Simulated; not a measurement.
# Structural relaxation of AlP(100) slab, H on both faces (72 atoms), part 2 of 3

How does AlP(100) slab, H on both faces (72 atoms) relax, and what do bonds, charges and levels look like afterwards?

Kohn-Sham DFT, PBE, PAW (set soft_1), plane waves.

The cell: 18 Al, 18 P and 36 H. Caps of real hydrogen don't mimic the fractional bonds of a polar compound. Only the Γ point is sampled, in a cell whose shortest periodic width is 12 Å.

So far. Step 2 (Single point at the start): The r.m.s. force component of 0.52 eV/Å sets the starting point.

## 3. Relaxation

The atoms are relaxed in the fixed cell, aiming at the force tolerance of the input.

File input.yaml:

```yaml
crystal:
  lattice:
    - [11.58877, 0.0, 0.0]
    - [0.0, 11.58877, 0.0]
    - [0.0, 0.0, 15.8293]
  atoms:
    [... the 72 atom lines of step 2 ...]
kpoints:
  mp_grid: { grid: [1, 1, 1] }
hamiltonian:
  xc: pbe
  pseudopotentials: { kind: paw, paw: { folder: soft_1 } }
scf:
  occupations: { method: gaussian, width: 0.05 }
output:
  forces: true
relax:
  f_tol: 0.05
  max_steps: 120
```

Launch:

```bash
$ dft run input.yaml --threads 4 --pin off --max-ram 8192MiB --backend cpu --events-out ev --progress --plain --runs-dir out
```

Numbers of over 12 decimals in the logs are rounded to 6 here.

Log:

```text
[...]
Crystal: 72 atoms, lattice volume = 2125.869 Å³
Basis set: ecut = 420 eV, 41605 PW (Γ), exchange–correlation on 160×160×216 points (8 copies of the dense FFT grid, shifted against one another)
Bands: 162, of which v1, the nominal top of the filled ones, is band 90 counted from 1 (89 counted from 0)
Symmetry: 1 space group operations
[...]
k-points: 1
[...]
SCF iter   1: F=—  HF=-23865.223565 eV  |F-HF|=—  |Δ(HF+E_count)|=         —  Δρ=5.00e-2  dr2=8.14e1  ethr=3.10e-3  ⟨swp⟩=9.0  Hψ=1017  notcnv=0  defer=29
[...]
SCF iter  16: F=-23843.057855 eV  HF=-23843.057874 eV  |F-HF|=1.98e-5  |Δ(HF+E_count)|=   1.32e-5  Δρ=3.16e-5  dr2=4.62e-5  ethr=3.47e-8  ⟨swp⟩=3.0  Hψ=453  notcnv=0
SCF 1 converged in 16 iterations: F = -23843.057855 eV  dr2 = 4.62e-5
[...]
relax step   1: F+E_penalty+E_count = -23843.05785452 eV  Δ(F+E_penalty+E_count) = +0.000e0 eV  max|allowed force component| = 2.074e0 eV/Å  Δτ_max = 0.0000 Å  (16 SCF iters, dr2 threshold 6.25e-5 eV, accepted)
[...]
relax step   2: F+E_penalty+E_count = -23844.73907832 eV  Δ(F+E_penalty+E_count) = -1.681e0 eV  max|allowed force component| = 6.226e-1 eV/Å  Δτ_max = 0.1924 Å  (11 SCF iters, dr2 threshold 1.00e-4 eV, accepted)
[...]
relax step   3: F+E_penalty+E_count = -23845.37594430 eV  Δ(F+E_penalty+E_count) = -6.369e-1 eV  max|allowed force component| = 5.211e-1 eV/Å  Δτ_max = 0.2000 Å  (16 SCF iters, dr2 threshold 2.42e-5 eV, accepted)
relax step   4: F+E_penalty+E_count = -23846.17104306 eV  Δ(F+E_penalty+E_count) = -7.951e-1 eV  max|allowed force component| = 6.991e-1 eV/Å  Δτ_max = 0.2000 Å  (11 SCF iters, dr2 threshold 2.45e-5 eV, accepted)
relax step   5: F+E_penalty+E_count = -23847.22141544 eV  Δ(F+E_penalty+E_count) = -1.050e0 eV  max|allowed force component| = 7.707e-1 eV/Å  Δτ_max = 0.1970 Å  (7 SCF iters, dr2 threshold 1.00e-4 eV, accepted)
relax step   6: F+E_penalty+E_count = -23848.40919817 eV  Δ(F+E_penalty+E_count) = -1.188e0 eV  max|allowed force component| = 6.680e-1 eV/Å  Δτ_max = 0.1948 Å  (6 SCF iters, dr2 threshold 1.00e-4 eV, accepted)
relax step   7: F+E_penalty+E_count = -23849.64261548 eV  Δ(F+E_penalty+E_count) = -1.233e0 eV  max|allowed force component| = 5.959e-1 eV/Å  Δτ_max = 0.1950 Å  (6 SCF iters, dr2 threshold 1.00e-4 eV, accepted)
relax step   8: F+E_penalty+E_count = -23850.62510755 eV  Δ(F+E_penalty+E_count) = -9.825e-1 eV  max|allowed force component| = 5.060e-1 eV/Å  Δτ_max = 0.1960 Å  (6 SCF iters, dr2 threshold 1.00e-4 eV, accepted)
relax step   9: F+E_penalty+E_count = -23851.47587700 eV  Δ(F+E_penalty+E_count) = -8.508e-1 eV  max|allowed force component| = 4.112e-1 eV/Å  Δτ_max = 0.1957 Å  (6 SCF iters, dr2 threshold 1.00e-4 eV, accepted)
relax step  10: F+E_penalty+E_count = -23852.25477499 eV  Δ(F+E_penalty+E_count) = -7.789e-1 eV  max|allowed force component| = 3.425e-1 eV/Å  Δτ_max = 0.1953 Å  (6 SCF iters, dr2 threshold 1.00e-4 eV, accepted)
relax step  11: F+E_penalty+E_count = -23852.78501829 eV  Δ(F+E_penalty+E_count) = -5.302e-1 eV  max|allowed force component| = 2.561e-1 eV/Å  Δτ_max = 0.1951 Å  (6 SCF iters, dr2 threshold 7.75e-5 eV, accepted)
relax step  12: F+E_penalty+E_count = -23853.19390780 eV  Δ(F+E_penalty+E_count) = -4.089e-1 eV  max|allowed force component| = 1.948e-1 eV/Å  Δτ_max = 0.1958 Å  (6 SCF iters, dr2 threshold 3.67e-5 eV, accepted)
relax step  13: F+E_penalty+E_count = -23853.45799492 eV  Δ(F+E_penalty+E_count) = -2.641e-1 eV  max|allowed force component| = 1.391e-1 eV/Å  Δτ_max = 0.2000 Å  (7 SCF iters, dr2 threshold 2.12e-5 eV, accepted)
relax step  14: F+E_penalty+E_count = -23853.69062069 eV  Δ(F+E_penalty+E_count) = -2.326e-1 eV  max|allowed force component| = 1.937e-1 eV/Å  Δτ_max = 0.1952 Å  (7 SCF iters, dr2 threshold 9.86e-6 eV, accepted)
relax step  15: F+E_penalty+E_count = -23853.84666155 eV  Δ(F+E_penalty+E_count) = -1.560e-1 eV  max|allowed force component| = 1.661e-1 eV/Å  Δτ_max = 0.1952 Å  (7 SCF iters, dr2 threshold 1.91e-5 eV, accepted)
relax step  16: F+E_penalty+E_count = -23853.97289025 eV  Δ(F+E_penalty+E_count) = -1.262e-1 eV  max|allowed force component| = 1.218e-1 eV/Å  Δτ_max = 0.1942 Å  (7 SCF iters, dr2 threshold 2.03e-5 eV, accepted)
relax step  17: F+E_penalty+E_count = -23854.08298568 eV  Δ(F+E_penalty+E_count) = -1.101e-1 eV  max|allowed force component| = 1.772e-1 eV/Å  Δτ_max = 0.1954 Å  (7 SCF iters, dr2 threshold 7.97e-6 eV, accepted)
relax step  18: F+E_penalty+E_count = -23854.23219227 eV  Δ(F+E_penalty+E_count) = -1.492e-1 eV  max|allowed force component| = 3.450e-1 eV/Å  Δτ_max = 0.1921 Å  (6 SCF iters, dr2 threshold 1.69e-5 eV, accepted)
relax step  19: F+E_penalty+E_count = -23854.36796526 eV  Δ(F+E_penalty+E_count) = -1.358e-1 eV  max|allowed force component| = 2.567e-1 eV/Å  Δτ_max = 0.1950 Å  (6 SCF iters, dr2 threshold 1.00e-4 eV, accepted)
relax step  20: F+E_penalty+E_count = -23854.44956453 eV  Δ(F+E_penalty+E_count) = -8.160e-2 eV  max|allowed force component| = 4.160e-1 eV/Å  Δτ_max = 0.1952 Å  (6 SCF iters, dr2 threshold 3.65e-5 eV, accepted)
relax step  21: F+E_penalty+E_count = -23854.52473922 eV  Δ(F+E_penalty+E_count) = -7.517e-2 eV  max|allowed force component| = 3.535e-1 eV/Å  Δτ_max = 0.2000 Å  (5 SCF iters, dr2 threshold 9.58e-5 eV, accepted)
relax step  22: F+E_penalty+E_count = -23854.54568050 eV  Δ(F+E_penalty+E_count) = -2.094e-2 eV  max|allowed force component| = 4.007e-1 eV/Å  Δτ_max = 0.1350 Å  (5 SCF iters, dr2 threshold 9.03e-5 eV, accepted)
relax step  23: F+E_penalty+E_count = -23854.57053095 eV  Δ(F+E_penalty+E_count) = -2.485e-2 eV  max|allowed force component| = 2.927e-1 eV/Å  Δτ_max = 0.0780 Å  (5 SCF iters, dr2 threshold 1.00e-4 eV, accepted)
relax step  24: F+E_penalty+E_count = -23854.60288219 eV  Δ(F+E_penalty+E_count) = -3.235e-2 eV  max|allowed force component| = 1.231e-1 eV/Å  Δτ_max = 0.2000 Å  (6 SCF iters, dr2 threshold 4.57e-5 eV, accepted)
[...]
relax step  28: F+E_penalty+E_count = -23854.75828294 eV  Δ(F+E_penalty+E_count) = -6.257e-2 eV  max|allowed force component| = 3.735e-1 eV/Å  Δτ_max = 0.1945 Å  (5 SCF iters, dr2 threshold 1.00e-4 eV, accepted)
relax step  29: F+E_penalty+E_count = -23854.81029175 eV  Δ(F+E_penalty+E_count) = -5.201e-2 eV  max|allowed force component| = 2.679e-1 eV/Å  Δτ_max = 0.1954 Å  (5 SCF iters, dr2 threshold 1.00e-4 eV, accepted)
relax step  30: F+E_penalty+E_count = -23854.85019877 eV  Δ(F+E_penalty+E_count) = -3.991e-2 eV  max|allowed force component| = 3.755e-1 eV/Å  Δτ_max = 0.1951 Å  (6 SCF iters, dr2 threshold 3.69e-5 eV, accepted)
relax step  31: F+E_penalty+E_count = -23854.87600244 eV  Δ(F+E_penalty+E_count) = -2.580e-2 eV  max|allowed force component| = 2.595e-1 eV/Å  Δτ_max = 0.0817 Å  (5 SCF iters, dr2 threshold 7.25e-5 eV, accepted)
relax step  32: F+E_penalty+E_count = -23854.90463561 eV  Δ(F+E_penalty+E_count) = -2.863e-2 eV  max|allowed force component| = 9.308e-2 eV/Å  Δτ_max = 0.0650 Å  (6 SCF iters, dr2 threshold 3.22e-5 eV, accepted)
relax step  33: F+E_penalty+E_count = -23854.91134468 eV  Δ(F+E_penalty+E_count) = -6.709e-3 eV  max|allowed force component| = 1.434e-1 eV/Å  Δτ_max = 0.2000 Å  (9 SCF iters, accepted)
relax step  34: F+E_penalty+E_count = -23854.93036745 eV  Δ(F+E_penalty+E_count) = -1.902e-2 eV  max|allowed force component| = 7.150e-2 eV/Å  Δτ_max = 0.0750 Å  (6 SCF iters, dr2 threshold 2.65e-6 eV, accepted)
relax step  35: F+E_penalty+E_count = -23854.93637084 eV  Δ(F+E_penalty+E_count) = -6.003e-3 eV  max|allowed force component| = 5.983e-2 eV/Å  Δτ_max = 0.0373 Å  (7 SCF iters, accepted)
relax step  36: F+E_penalty+E_count = -23854.94223084 eV  Δ(F+E_penalty+E_count) = -5.860e-3 eV  max|allowed force component| = 6.235e-2 eV/Å  Δτ_max = 0.0812 Å  (8 SCF iters, accepted)
relax step  37: F+E_penalty+E_count = -23854.94565579 eV  Δ(F+E_penalty+E_count) = -3.425e-3 eV  max|allowed force component| = 5.892e-2 eV/Å  Δτ_max = 0.0628 Å  (6 SCF iters, dr2 threshold 2.72e-6 eV, accepted)
relax step  38: F+E_penalty+E_count = -23854.94738174 eV  Δ(F+E_penalty+E_count) = -1.726e-3 eV  max|allowed force component| = 3.792e-2 eV/Å  Δτ_max = 0.0316 Å  (6 SCF iters, dr2 threshold 3.10e-6 eV, accepted)
[...]
relax step  39: F+E_penalty+E_count = -23854.94738194 eV  Δ(F+E_penalty+E_count) = -1.995e-7 eV  max|allowed force component| = 3.795e-2 eV/Å  Δτ_max = 0.0000 Å  (2 SCF iters, accepted)
SCF converged after 2 iterations
Free energy (F): -23854.947382 eV
[...]
Internal energy: -23854.947382 eV  (E = F + TS)
E sigma→0 (E₀):  -23854.947382 eV
Fermi energy:    -0.268668 eV
[...]
--- Forces (eV/Å), atoms counted from 1 ---
  atom   1  Al     0.00466378    -0.01090962     0.00594698
  atom   2  P     -0.00730999     0.00645596     0.00779830
  atom   3  Al     0.00189119    -0.00688134    -0.00244039
  atom   4  P     -0.00375079    -0.00039506    -0.00996123
  atom   5  Al     0.00381553    -0.01462214     0.00136575
  atom   6  P     -0.02141489    -0.00514522     0.02482328
  atom   7  Al    -0.00518032    -0.00082256     0.00024818
  atom   8  P      0.00152427     0.00785655    -0.00093924
  atom   9  Al     0.00540794     0.00205249     0.00474477
  atom  10  P      0.01035114     0.01035317    -0.03795140
  atom  11  Al    -0.00196030    -0.01580030     0.00546865
  atom  12  P      0.00248634     0.00189611     0.00077407
  atom  13  Al    -0.00439527     0.01128175     0.00500993
  atom  14  P      0.00676685    -0.00096975     0.00569687
[...]
atom  71  H     -0.00666846     0.00148237     0.00996268
  atom  72  H     -0.00494804    -0.00225975     0.00253803
  max |Σ_I F_I| component: 1.08e-4 eV/Å
--- Relaxed structure (39 steps of the walk, 39 accepted, 0 SCFs on fresh bases) ---
  F+E_penalty+E_count = -23854.94738194 eV   max|allowed force component| = 3.795e-2 eV/Å
  atoms:
    - { symbol: Al, position: [0.205767, 0.094485, 0.473892] }
    - { symbol: P, position: [0.250242, 0.273033, 0.389304] }
    - { symbol: Al, position: [0.108715, 0.378068, 0.610201] }
    - { symbol: P, position: [0.051521, 0.207145, 0.529251] }
[...]
- { symbol: H, position: [0.735392, 0.011546, 0.718166] }
```

The job ended after 2.8 min (4 threads of Arm Neoverse V2, shared host; peak memory 1.5 GiB; 11 min of CPU time).

Relaxation path (22 of 39):

| step | energy less that of the first step (eV) | largest force component (eV/Å) |
| --- | --- | --- |
| 1 | 0.0000 | 2.0741 |
| 3 | -2.3181 | 0.5211 |
| 5 | -4.1636 | 0.7707 |
| 6 | -5.3513 | 0.6680 |
| 8 | -7.5673 | 0.5060 |
| 10 | -9.1969 | 0.3425 |
| 12 | -10.1361 | 0.1948 |
| 14 | -10.6328 | 0.1937 |
| 15 | -10.7888 | 0.1661 |
| 17 | -11.0251 | 0.1772 |
| 19 | -11.3101 | 0.2567 |
| 21 | -11.4669 | 0.3535 |
| 23 | -11.5127 | 0.2927 |
| 25 | -11.5737 | 0.1731 |
| 26 | -11.6054 | 0.3209 |
| 28 | -11.7004 | 0.3735 |
| 30 | -11.7923 | 0.3755 |
| 32 | -11.8468 | 0.0931 |
| 34 | -11.8725 | 0.0715 |
| 35 | -11.8785 | 0.0598 |
| 37 | -11.8878 | 0.0589 |
| 39 | -11.8895 | 0.0379 |

The atoms that moved most (Å):

| atom | dx | dy | dz | length |
| --- | --- | --- | --- | --- |
| H48 | -1.198 | 2.424 | -0.006 | 2.704 |
| H43 | -0.650 | 2.210 | 0.285 | 2.321 |
| H47 | -1.704 | 0.829 | 0.610 | 1.991 |
| Al11 | -1.391 | 1.312 | 0.377 | 1.949 |
| H40 | 0.393 | 0.059 | -1.799 | 1.842 |
| H56 | 1.607 | -0.550 | 0.691 | 1.834 |
| H39 | 1.726 | 0.233 | 0.326 | 1.772 |
| Al7 | -0.810 | 1.320 | 0.449 | 1.613 |

The relaxation changed the energy by -165 meV/atom, and atoms moved by 1.0 Å r.m.s., 2.7 Å at most.

## 4. Structure statistics after relaxation

Bonds before and after, by the cutoffs listed below:

| pair | bonds before | bonds after | mean before (Å) | mean after (Å) | spread before (Å) | spread after (Å) |
| --- | --- | --- | --- | --- | --- | --- |
| H-Al | 18 | 25 | 1.581 | 1.688 | 0.023 | 0.104 |
| H-P | 18 | 18 | 1.414 | 1.423 | 0.040 | 0.007 |
| Al-P | 54 | 51 | 2.366 | 2.406 | 0.031 | 0.060 |

Normalised to the volume that the atoms fill. g(r), total and by pair (bins of 0.2 Å):

| r (Å) | total | H-H | H-Al | H-P | Al-Al | Al-P | P-P |
| --- | --- | --- | --- | --- | --- | --- | --- |
| 1.40 | 1.65 | 0.00 | 0.00 | 6.60 | 0.00 | 0.00 | 0.00 |
| 1.60 | 1.08 | 0.00 | 4.33 | 0.00 | 0.00 | 0.00 | 0.00 |
| 1.80 | 0.53 | 0.00 | 2.12 | 0.00 | 0.00 | 0.00 | 0.00 |
| 2.00 | 0.27 | 0.89 | 0.20 | 0.00 | 0.00 | 0.00 | 0.00 |
| 2.20 | 0.49 | 1.95 | 0.00 | 0.00 | 0.00 | 0.00 | 0.00 |
| 2.40 | 1.71 | 0.63 | 0.00 | 0.00 | 0.00 | 12.45 | 0.00 |
| 2.60 | 0.39 | 1.12 | 0.11 | 0.00 | 0.00 | 0.68 | 0.00 |
| 2.80 | 0.59 | 0.87 | 0.09 | 1.02 | 0.36 | 0.57 | 0.00 |
| 3.00 | 0.72 | 0.43 | 0.65 | 1.66 | 0.32 | 0.00 | 0.33 |
| 3.20 | 1.11 | 0.36 | 2.70 | 1.09 | 0.59 | 0.00 | 0.58 |
| 3.40 | 0.92 | 0.52 | 1.17 | 1.23 | 2.27 | 0.00 | 0.76 |
| 3.60 | 0.67 | 0.52 | 0.39 | 0.74 | 1.40 | 0.70 | 1.34 |
| 3.80 | 1.16 | 0.73 | 0.56 | 0.71 | 3.51 | 0.81 | 5.47 |
| 4.00 | 1.21 | 1.11 | 0.56 | 0.77 | 4.12 | 0.74 | 3.96 |
| 4.20 | 0.97 | 0.76 | 1.05 | 0.93 | 1.53 | 0.50 | 2.05 |
| 4.40 | 0.78 | 0.62 | 0.76 | 0.77 | 0.61 | 1.38 | 0.47 |
| 4.60 | 0.70 | 0.81 | 0.35 | 0.42 | 0.29 | 2.17 | 0.29 |
| 4.80 | 0.77 | 0.81 | 0.90 | 0.64 | 0.26 | 1.25 | 0.13 |
| 5.00 | 0.76 | 0.30 | 1.24 | 1.01 | 0.36 | 0.54 | 0.49 |
| 5.20 | 0.72 | 0.49 | 0.77 | 1.14 | 0.43 | 0.55 | 0.33 |
| 5.40 | 0.51 | 0.28 | 0.54 | 0.90 | 0.21 | 0.31 | 0.40 |
| 5.60 | 0.64 | 0.67 | 0.53 | 0.57 | 1.04 | 0.76 | 0.57 |
| 5.80 | 0.66 | 0.42 | 0.69 | 0.65 | 0.89 | 1.06 | 0.45 |
| 6.00 | 0.89 | 0.64 | 0.92 | 0.74 | 0.74 | 1.69 | 0.90 |
| 6.20 | 0.72 | 0.68 | 0.73 | 0.64 | 0.47 | 1.12 | 0.54 |
| 6.40 | 0.61 | 0.64 | 0.60 | 0.78 | 0.80 | 0.22 | 0.51 |
| 6.60 | 0.70 | 0.60 | 0.81 | 0.73 | 0.83 | 0.34 | 1.17 |
| 6.80 | 0.71 | 0.47 | 0.84 | 0.84 | 1.16 | 0.39 | 0.77 |

Bonds by pair of elements; cutoffs follow the first minimum of g(r), held within bounds set by covalent radii, and pairs that aren't listed don't count as bonded:

| pair A-B | cutoff (Å) | bonds | mean length (Å) | spread (Å) | shortest (Å) | B about A | A about B |
| --- | --- | --- | --- | --- | --- | --- | --- |
| H-Al | 2.2 | 25 | 1.69 | 0.104 | 1.58 | 0.694 | 1.39 |
| H-P | 1.73 | 18 | 1.42 | 0.007 | 1.42 | 0.5 | 1 |
| Al-P | 2.68 | 51 | 2.41 | 0.06 | 2.31 | 2.83 | 2.83 |

How many atoms have how many bonded neighbours:

| element | mean | 1 | 2 | 3 | 4 | 5 |
| --- | --- | --- | --- | --- | --- | --- |
| Al | 4.22 | 0 | 0 | 0 | 14 | 4 |
| H | 1.19 | 29 | 7 | 0 | 0 | 0 |
| P | 3.83 | 0 | 0 | 3 | 15 | 0 |

Bond angles (no mean is given where the spread exceeds 20°):

| angle | count | mean (°) | spread (°) |
| --- | --- | --- | --- |
| P-Al-P | 58 | 109 | 12.2 |
| Al-P-Al | 56 | 107 | 11.2 |
| H-Al-P | 45 | 103 | 17 |
| Al-P-H | 34 | 112 | 7 |
| H-Al-H | 21 | - | - |

Bond length by coordination (bonds to H left out):

| element | coordination | atoms | mean bond length (Å) |
| --- | --- | --- | --- |
| Al | 4 | 14 | 2.40 |
| Al | 5 | 4 | 2.45 |
| P | 3 | 3 | 2.38 |
| P | 4 | 15 | 2.41 |

By these cutoffs 78 % of Al atoms have 4, 81 % of H atoms have 1 and 83 % of P atoms have 4 bonded neighbours. The P-Al-P angle averages 109° with a spread of 12°.

[end of part 2 of 3]

[Logs are printed without paths, hosts, clocks, repeated set-up lines and the standing remarks that a program may print on its own settings, such as how far it seeks lower states.]

[Hosts, paths, dates, database ids (printed as entryN), source tags and the programs' standing remarks are cut or masked in the printed files.]
